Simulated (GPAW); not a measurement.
Computed results, one entry a study.

```
CO/W(100): work function by functional and basis
1.0
     3.16000    0.00000    0.00000
     0.00000    3.16000    0.00000
     0.00000    0.00000   24.29951
W C O
5 1 1
Direct
  0.00000 0.00000 0.32922
  0.50000 0.50000 0.39425
  0.00000 0.00000 0.45927
  0.50000 0.50000 0.52459
  0.00000 0.00000 0.58989
  0.50000 0.50000 0.62271
  0.50000 0.50000 0.67391
# method: GPAW, PAW setups; slab in vacuum (and 2 further levels or steps)
# program: GPAW 26.7.0
# settings of one run: mode pw, cutoff 500 eV, PBE, k mesh (10, 10), fermi-dirac smearing, smearing width 0.1 eV, nbands 160, dipole on, probe 5.8 Å
# cost: 9 runs, 1.8 h in all on 1 thread of Arm Neoverse V2, shared host (the runs of this entry)
# notes: The in-plane lattice was kept as typed, which isn’t the functional’s own and leaves some strain; spin-orbit coupling and temperature are left out.
# work function, upper and lower face: 6.811 and 4.280 eV
# dipole along the normal: -0.140 e Å
```

[Logs are printed without paths, hosts, clocks, repeated set-up lines and the standing remarks that a program may print on its own settings, such as how far it seeks lower states.]

[Hosts, paths, dates, database ids (printed as entryN), source tags and the programs' standing remarks are cut or masked in the printed files.]
